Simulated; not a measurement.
Records of electronic-structure calculations.

### Simulated STM of Cr monolayer on Rh(100), started ferromagnetic

The cell holds 10 atoms: 8 Rh and 2 Cr. Cell: a = 3.800 Å, b = 3.800 Å, c = 24.576 Å, α = 90.0°, β = 90.0°, γ = 90.0°. Vacuum lies along c.

```xyz
10
Lattice="3.8000 0.0000 0.0000 0.0000 3.8000 0.0000 0.0000 0.0000 24.5759" Properties=species:S:1:pos:R:3
Rh    0.0000    0.0000    8.5000
Rh    1.9000    1.9000    8.5000
Rh    0.0000    1.9000   10.4000
Rh    1.9000    0.0000   10.4000
Rh    0.0000    0.0000   12.2996
Rh    1.9000    1.9000   12.2996
Rh    0.0000    1.9000   14.3423
Rh    1.9000    0.0000   14.3423
Cr    0.0000    0.0000   16.0248
Cr    1.9000    1.9000   16.0248
```

| Item | Value |
| --- | --- |
| method | plane-wave DFT, PBE, built-in PAW; Tersoff-Hamann images (and 3 further levels or steps) |
| program | unnamed code |
| settings of one run | cutoff 420 eV, 16×16×1 k-mesh, Fermi-Dirac occupations, smearing width 0.05 eV, collinear spin, surface Cr monolayer on Rh(100), started ferromagnetic, biases (-0.1, -0.5, -1, 0.1, 0.5, 1) V, heights (3, 4.5) Å, PAW set soft 2, starting moments 0 0 0 0 0 0 0 0 3 3 μB |
| cost | 6 runs, 67 min in all on 4 threads of Arm Neoverse V1, shared host (the runs of this entry) |
| notes | In doubt: warnings of the run leave room for a lower electronic state (in some of the runs), so energies may not be the lowest and differences between runs may mislead. The run is spin-polarised, with a total moment of 6.38 μB a cell (absolute 7.52). The program’s warnings: other magnetic order and xc potential rough in thin density. Windows of 0.1 eV or less hold few states of the mesh, so their images are sensitive to sampling. The in-plane cell was held at the value typed in, not relaxed. Spin-orbit coupling is left out, which matters for the bands of elements this heavy. The program flags that a lower electronic or magnetic state may exist in some of these runs, so differences between them are in doubt. |
| work function | 3.92 eV |
| filled states, sample bias -0.1 V, setpoint the mean density at 3 Å | corrugation 0.13 Å, highest over Cr |
| filled states, sample bias -0.1 V, setpoint the mean density at 4.5 Å | corrugation 0.033 Å, highest over Cr |
| filled states, sample bias -0.5 V, setpoint the mean density at 3 Å | corrugation 0.24 Å, highest over Cr |
| filled states, sample bias -0.5 V, setpoint the mean density at 4.5 Å | corrugation 0.066 Å, highest over Cr |
| filled states, sample bias -1 V, setpoint the mean density at 3 Å | corrugation 0.20 Å, highest over Cr |
| filled states, sample bias -1 V, setpoint the mean density at 4.5 Å | corrugation 0.053 Å, highest over Cr |
| empty states, sample bias +0.1 V, setpoint the mean density at 3 Å | corrugation 0.034 Å, highest over Cr |
| empty states, sample bias +0.1 V, setpoint the mean density at 4.5 Å | corrugation 0.0096 Å, too flat to name a site |
| empty states, sample bias +0.5 V, setpoint the mean density at 3 Å | corrugation 0.064 Å, highest over Rh |
| empty states, sample bias +0.5 V, setpoint the mean density at 4.5 Å | corrugation 0.021 Å, highest over Rh |
| empty states, sample bias +1 V, setpoint the mean density at 3 Å | corrugation 0.026 Å, highest over Rh |
| empty states, sample bias +1 V, setpoint the mean density at 4.5 Å | corrugation 0.0078 Å, too flat to name a site |

The bright spots lie over Cr in the filled states and over Cr or, by bias and height, over Rh in the empty states, with corrugations from 0.0078 to 0.24 Å. Between 3 and 5 Å the density falls as exp(−2κz) with κ from 0.97 to 1.16 Å⁻¹, so the current drops by a factor of 7.0 to 10 per ångström.

[Logs are printed without paths, hosts, clocks, repeated set-up lines and the standing remarks that a program may print on its own settings, such as how far it seeks lower states.]

[Hosts, paths, dates, database ids (printed as entryN), source tags and the programs' standing remarks are cut or masked in the printed files.]
